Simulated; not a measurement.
# Band gap of PtSe2/PtSe2 (aligned bilayer) from density functionals to GW

Aim: the gap of PtSe2/PtSe2 (aligned bilayer) at several levels of theory on one structure, with the time that each takes.

Method: density functionals, hybrids and G0W0, plane waves, PAW.

Most raw output is cut from this account.

**1. Starting point**

The cell holds 6 atoms: 2 Pt and 4 Se. Cell: a = 3.740 Å, b = 3.740 Å, c = 40.900 Å, α = 90.0°, β = 90.0°, γ = 120.0°. It derives from Pt1Se2. Regions: layer 1 (PtSe2), 3 atoms (1 Pt and 2 Se); layer 2 (PtSe2), 3 atoms (1 Pt and 2 Se). Vacuum lies along c.

The structure was relaxed with PBE-D3(BJ) (ions only). At the settings of the band run the largest force is still 0.09 eV/Å. The runs that relaxed it are not among those shown. Spin-orbit coupling is left out unless a step names it. The Coulomb interaction is cut off across the vacuum.

The logs state that the PAW files were generated under PBE.

**2. PBE on the 6×6×1 mesh**

Levels along a band path and on the mesh show where this functional puts the band edges.

This step: DFT, PBE, plane waves, PAW; PAW set soft_1.

Input file input.yaml:

```yaml
crystal:
  lattice:
    - [3.74, 0.0, 0.0]
    - [-1.87, 3.2389350102, 0.0]
    - [0.0, 0.0, 40.9]
  atoms:
    - { symbol: Pt, position: [0.0, 0.0, 0.4240343687] }
    - { symbol: Se, position: [0.3333333333, 0.6666666667, 0.4558646416] }
    - { symbol: Se, position: [0.6666666667, 0.3333333333, 0.3920899919] }
    - { symbol: Pt, position: [0.0, 0.0, 0.5759656313] }
    - { symbol: Se, position: [0.6666666667, 0.3333333333, 0.6079100081] }
    - { symbol: Se, position: [0.3333333333, 0.6666666667, 0.5441353584] }
  periodic: [true, true, false]
kpoints:
  mp_grid: { grid: [6, 6, 1] }
  band_path:
    path:
      - [0, 0, 0]
      - [0.5, 0, 0]
      - [0.3333333333333, 0.3333333333333, 0]
      - [0, 0, 0]
    npoints: 10
hamiltonian:
  xc: pbe
  pseudopotentials: { kind: paw, paw: { folder: soft_1 } }
scf:
  occupations: { method: fermi_dirac, width: 0.02 }
  n_extra_bands: 6
output:
  eigenvalues: true
  forces: true
  stress: true
```

Run with:

```sh
$ dft run input.yaml --threads 32 --pin off --max-ram 82944MiB --backend cuda --events-out ev --progress --plain --runs-dir out --devices 1 --max-vram 78GiB
```

Elapsed: 2.5 s, on 1 × NVIDIA GB200 (shared by 2 runs) with 32 threads of Arm Neoverse V2, shared host; peak memory 1.1 GiB.

This step gave:

| Property | Result |
| --- | --- |
| filled bands | 50 |
| gap | 0.8237 eV |
| valence top at | k = (0.100, 0.100, 0.000) |
| conduction bottom at | k = (0.250, 0.000, 0.000) |
| least direct gap | 1.001 eV |
| cell height | 40.9 Å |
| thickness between outer atoms | 8.827 Å |
| ionisation potential (top face) | 5.325 eV |
| electron affinity (top face) | 4.501 eV |

Over mesh and path the gap is 0.824 eV, from k = (0.100, 0.100, 0.000) to k = (0.250, 0.000, 0.000). The least direct gap found is 1.001 eV, at k = (0.200, 0.000, 0.000). On the 6×6×1 mesh alone the same run gives 1.189 eV, so that mesh misses an edge of PBE: 1.189 − 0.824 = +0.365 eV.

**3. PBE+SOC on the 6×6×1 mesh**

This run has two-component orbitals with spin-orbit coupling.

This step: DFT, PBE with spin-orbit coupling, plane waves, PAW; PAW set soft_1.

input.yaml, the sections that differ from step 2:

```yaml
kpoints:
  mp_grid: { grid: [6, 6, 1] }
  band_path:
    path:
      - [0.0, 0.0, 0.0]
      - [0.5, 0.0, 0.0]
      - [0.3333333333, 0.3333333333, 0.0]
      - [0.1, 0.1, 0.0]
      - [0.25, 0.0, 0.0]
      - [0.2, 0.0, 0.0]
    npoints: 1
hamiltonian:
  xc: pbe
  pseudopotentials: { kind: paw_fr, paw: { folder: soft_1 } }
scf:
  occupations: { method: fermi_dirac, width: 0.02 }
  n_extra_bands: 12
magnetization:
  noncollinear: true
  spin_orbit: true
# crystal, output: as in step 2
```

Run time: 3.3 s. Hardware: 1 × NVIDIA GB200 (shared by 2 runs) with 32 threads; peak memory 1.5 GiB.

Numbers from this step:

```yaml
gap: 0.7704 eV
valence_top_at: k = (0.100, 0.100, 0.000)
conduction_bottom_at: k = (0.250, 0.000, 0.000)
least_direct_gap: 0.9690 eV
cell_height: 40.9 Å
thickness_between_outer_atoms: 8.827 Å
ionisation_potential_top_face: 5.245 eV
electron_affinity_top_face: 4.475 eV
```

Over mesh and listed points the gap is 0.770 eV, from k = (0.100, 0.100, 0.000) to k = (0.250, 0.000, 0.000). The least direct gap found is 0.969 eV, at k = (0.200, 0.000, 0.000). On the 6×6×1 mesh alone the same run gives 1.153 eV, so that mesh misses an edge of PBE+SOC: 1.153 − 0.770 = +0.383 eV. PBE+SOC against PBE: 0.770 − 0.824 = −0.054 eV, with the same mesh, set of files (read in its fully relativistic form for the spin-orbit run) and cutoff, and both edges at the same k points. The spin-orbit run sees mesh and listed points alone, so its gap is an upper bound: the coupling can move an edge off these points, the more so as this crystal has no centre of inversion, and the change over the zone, its sign included where it is small, is not known.

**4. HSE06 on the 6×6×1 mesh**

HSE06 mixes in a quarter of exact exchange at short range.

This step: DFT, HSE06, plane waves, PAW; PAW set soft_1.

Changes to input.yaml since step 3:

```diff
@@ -25,13 +25,8 @@
 hamiltonian:
-  xc: pbe
-  pseudopotentials: { kind: paw_fr, paw: { folder: soft_1 } }
+  xc: hse06
+  pseudopotentials: { kind: paw, paw: { folder: soft_1 } }
 scf:
-  occupations: { method: fermi_dirac, width: 0.02 }
-  n_extra_bands: 12
-magnetization:
-  noncollinear: true
-  spin_orbit: true
+  occupations: { method: fixed }
+  n_extra_bands: 6
 output:
   eigenvalues: true
-  forces: true
-  stress: true
```

The job ended after 12 s (1 × NVIDIA GB200 (shared by 2 runs) with 32 threads; peak memory 2.6 GiB; 79 s of CPU time).

This step gave:

```
gap                             : 1.375 eV
valence top at                  : k = (0.100, 0.100, 0.000)
conduction bottom at            : k = (0.250, 0.000, 0.000)
least direct gap                : 1.545 eV
ionisation potential (top face) : 5.796 eV
electron affinity (top face)    : 4.422 eV
exact-exchange fraction         : 0.25
```

Over mesh and listed points the gap is 1.375 eV, from k = (0.100, 0.100, 0.000) to k = (0.250, 0.000, 0.000). The least direct gap found is 1.545 eV, at k = (0.200, 0.000, 0.000). On the 6×6×1 mesh alone the same run gives 1.737 eV, so that mesh misses an edge of HSE06: 1.737 − 1.375 = +0.362 eV. HSE06 against PBE: 1.375 − 0.824 = +0.551 eV, with the same mesh, files and cutoff, and both edges at the same k points.

**5. G0W0@PBE, 6×6×1 mesh, 284 empty bands, screening to 52 eV, PAW set soft_1 files**

G0W0 replaces the xc potential by a self-energy built once from the orbitals of the start. Levels are corrected in the window of bands that the input names, at points of the mesh.

This step: G0W0 on PBE, plane waves, PAW; PAW set soft_1.

Changes to input.yaml since step 4:

```diff
@@ -15,13 +15,4 @@
   mp_grid: { grid: [6, 6, 1] }
-  band_path:
-    path:
-      - [0.0, 0.0, 0.0]
-      - [0.5, 0.0, 0.0]
-      - [0.3333333333, 0.3333333333, 0.0]
-      - [0.1, 0.1, 0.0]
-      - [0.25, 0.0, 0.0]
-      - [0.2, 0.0, 0.0]
-    npoints: 1
 hamiltonian:
-  xc: hse06
+  xc: pbe
   pseudopotentials: { kind: paw, paw: { folder: soft_1 } }
@@ -29,4 +20,8 @@
   occupations: { method: fixed }
-  n_extra_bands: 6
-output:
-  eigenvalues: true
+  convergence: { dr2_threshold: 1.0e-10 }
+gw:
+  n_empty_bands: 284
+  ecut_chi: 52.0
+  qp_bands: [v2, c2]
+  qp_kpoints: band_edges
+  screening: { model: contour_deformation }
```

Run time: 9.5 s. Hardware: 1 × NVIDIA GB200 (shared by 2 runs) with 32 threads; peak memory 1.8 GiB.

This step gave:

| Item | Value |
| --- | --- |
| bands summed | 334 |
| plane waves in the screening matrix | 409 |
| G0W0 gap over the corrected points | 1.804 eV |
| k of the valence top | 0, 0.1667, 0 |
| k of the conduction bottom | 0, 0.1667, 0 |
| starting gap on the mesh | 1.189 eV |
| Z at the valence top | 0.7165 |
| Z at the conduction bottom | 0.7267 |
| least direct G0W0 gap over the corrected points | 1.804 eV |

Over 6 of 7 irreducible mesh points the G0W0 gap is 1.804 eV, direct, at k = (0.000, 0.167, 0.000). The PBE gap of this run on the mesh is 1.189 eV. The two states that bound the G0W0 gap lie that far apart at the start, so the correction of the gap is 1.804 − 1.189 = +0.615 eV.

**6. All levels together**

Each gap is the least one over the points named; times are wall times on shared hosts, not benchmarks. A G0W0 time includes the run's own self-consistent start. Runs with listed points see these and the mesh alone, so an edge that moves elsewhere is missed.

```tsv
level	mesh	files, cutoff	bands summed, screening	points	gap (eV)	valence top	conduction bottom	least direct gap (eV)	time
PBE	6×6×1	soft_1 PAW, 420 eV	-	mesh and path	0.824	(0.100, 0.100, 0.000)	(0.250, 0.000, 0.000)	1.001	2.5 s
PBE+SOC	6×6×1	soft_1 PAW, 420 eV	-	mesh and listed points	0.770	(0.100, 0.100, 0.000)	(0.250, 0.000, 0.000)	0.969	3.3 s
HSE06	6×6×1	soft_1 PAW, 420 eV	-	mesh and listed points	1.375	(0.100, 0.100, 0.000)	(0.250, 0.000, 0.000)	1.545	12 s
G0W0@PBE	6×6×1	soft_1 PAW, 420 eV	334, 52 eV	6 of 7 irreducible mesh points	1.804	(0.000, 0.167, 0.000)	(0.000, 0.167, 0.000)	1.804	9.5 s
```

**7. Summary of results**

```yaml
pbe_over_mesh_and_path: 0.824 eV
pbe_soc_over_mesh_and_listed_points: 0.770 eV
hse06_over_mesh_and_listed_points: 1.375 eV
g0w0_pbe_over_6_of_7_irreducible_mesh_points: 1.804 eV
known_limits: finite bands, screening cutoff and k mesh; no spin-orbit coupling in G0W0; no spin polarisation
```

In words: The rows run from 0.770 eV (PBE+SOC) to 1.804 eV (G0W0@PBE). They differ in the points over which the gap was sought as well as in level, so only pairs that share these are like for like. PBE+SOC against PBE: 0.770 − 0.824 = −0.054 eV, with the same mesh, set of files (read in its fully relativistic form for the spin-orbit run) and cutoff, and both edges at the same k points. The spin-orbit run sees mesh and listed points alone, so its gap is an upper bound: the coupling can move an edge off these points, the more so as this crystal has no centre of inversion, and the change over the zone, its sign included where it is small, is not known. HSE06 against PBE: 1.375 − 0.824 = +0.551 eV, with the same mesh, files and cutoff, and both edges at the same k points. G0W0@PBE moves the gap of its own start on the mesh by 1.804 − 1.189 = +0.615 eV, between the same two levels. Over mesh and path, PBE puts the valence top at k = (0.100, 0.100, 0.000) and conduction bottom at k = (0.250, 0.000, 0.000), where no G0W0 correction was computed. The G0W0 gap over the whole zone is therefore not known from this run; at its settings it can only be equal to or under the 1.804 eV found, and no correction is carried over from another point. For the start itself the gap is 0.824 eV over mesh and path and 1.189 eV on the mesh of the G0W0 run. What spin-orbit coupling does to the G0W0 levels was not computed, so no sum with the G0W0 gap is formed. For G0W0@PBE: no second run with other bands and screening cutoff is shown, so the distance to the basis limit is not known. The G0W0 runs are scalar-relativistic. The runs have no spin polarisation, and the cell holds Pt; whether a magnetic state lies lower is not shown here. Where d states form a band edge, one-shot GW is known to depend on its start; the orbital character of the edges was not analysed here. No pair of G0W0 runs that differ in the mesh alone is shown (6×6×1 is a supercell whose nearest images lie 22 Å apart), so the error from the mesh is not known here. G0W0 is shown with one set of atomic data (soft_1 PAW), so the error from the files is not known here.

[Paths, hosts, dates, memory and timing lines, banners, echoed tables and standing remarks are left out of the program output.]

[Logs are printed without paths, hosts, clocks, repeated set-up lines and the standing remarks that a program may print on its own settings, such as how far it seeks lower states.]

[Runs of the session that timed out or met a known fault of the program may be left out.]

[Cells called generated may have been cut or substituted from an entry of the Crystallography Open Database or the Materials Project.]

[Hosts, paths, dates, database ids (printed as entryN), source tags and the programs' standing remarks are cut or masked in the printed files.]
